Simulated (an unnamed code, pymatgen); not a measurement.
# LaBeSi: diffraction from a script

Wanted: positions, intensities and indices of the lines of LaBeSi. The structure is made up (other elements in a known structure type) and was relaxed with DFT (PBEsol) in that symmetry; it need not be stable.

Library: pymatgen 2026.9.24; kinematic powder neutron diffraction, constant wavelength, bound coherent scattering lengths of natural elements, Lorentz factor 1/(sin² θ cos θ), nuclear scattering alone.

## Run 1: neutrons of λ = 2.41 Å

File sample.cif:

```cif
data_sample
_cell_length_a 4.10812
_cell_length_b 4.10812
_cell_length_c 6.73720
_cell_angle_alpha 90.0000
_cell_angle_beta 90.0000
_cell_angle_gamma 90.0000
_space_group_name_H-M_alt 'P4/nmm'
_space_group_IT_number 129
loop_
_space_group_symop_operation_xyz
  'x,y,z'
  '-y+1/2,x+1/2,z'
  '-x,-y,z'
  'y+1/2,-x+1/2,z'
  'x+1/2,-y+1/2,-z'
  '-y,-x,-z'
  '-x+1/2,y+1/2,-z'
  'y,x,-z'
  '-x+1/2,-y+1/2,-z'
  'y,-x,-z'
  'x+1/2,y+1/2,-z'
  '-y,x,-z'
  '-x,y,z'
  'y+1/2,x+1/2,z'
  'x,-y,z'
  '-y+1/2,-x+1/2,z'
loop_
_atom_site_label
_atom_site_type_symbol
_atom_site_fract_x
_atom_site_fract_y
_atom_site_fract_z
_atom_site_occupancy
  La1 La 0.500000 0.000000 0.67875 1
  Si1 Si 0.500000 0.000000 0.18556 1
  Be1 Be 0.500000 0.500000 0.000000 1
```

run.py:

```python
from pymatgen.analysis.diffraction.neutron import NDCalculator
from pymatgen.io.cif import CifParser

s = CifParser("sample.cif", occupancy_tolerance=1.01).parse_structures(primitive=False)[0]
print(s.composition.formula, "|", len(s), "sites | density %.3f g/cm^3" % s.density)
calc = NDCalculator(wavelength=2.41, debye_waller_factors={"La": 1.2, "Si": 1.34, "Be": 2.42})
pat = calc.get_pattern(s, two_theta_range=(10, 80))
print("2theta      d       I   hkl x multiplicity")
for tt, d, i, hkls in zip(pat.x, pat.d_hkls, pat.y, pat.hkls):
    if i >= 0.5:
        print("%7.3f %7.4f %7.2f  " % (tt, d, i) + " ".join("(" + " ".join(map(str, h["hkl"])) + ")x%d" % h["multiplicity"] for h in hkls))
```

```console
$ python run.py
```

```text
La2 Be2 Si2 | 6 sites | density 5.141 g/cm^3
2theta      d       I   hkl x multiplicity
 20.606  6.7372   32.02  (0 0 1)x2
 40.187  3.5075   13.69  (1 0 1)x8
 49.016  2.9049    8.51  (1 1 0)x4
 53.710  2.6675   54.14  (1 1 1)x8
 55.110  2.6048   51.92  (1 0 2)x8
 64.901  2.2457   14.65  (0 0 3)x2
 66.426  2.1999  100.00  (1 1 2)x8
 71.838  2.0541   72.51  (2 0 0)x4
 75.657  1.9648    9.64  (2 0 1)x8
```

Time and hardware: 1.8 s on 4 threads of Arm Neoverse V1, on a shared host, peak memory 0.17 GiB.

9 lines are printed; the strongest is 112 at 66.43° (d = 2.200 Å).

**Reading.** The cell of run 1 is tetragonal, P4/nmm. In the true structure no condition holds for general hkl: the lattice is primitive. Further conditions: hk0: h+k=2n (conditions on zones mark glide planes, those on rows screw axes). Absences alone leave P4/n and P4/nmm; intensities must choose among them.

[Logs are printed without paths, hosts, clocks, repeated set-up lines and the standing remarks that a program may print on its own settings, such as how far it seeks lower states.]

[A formula made up here can match a known compound.]
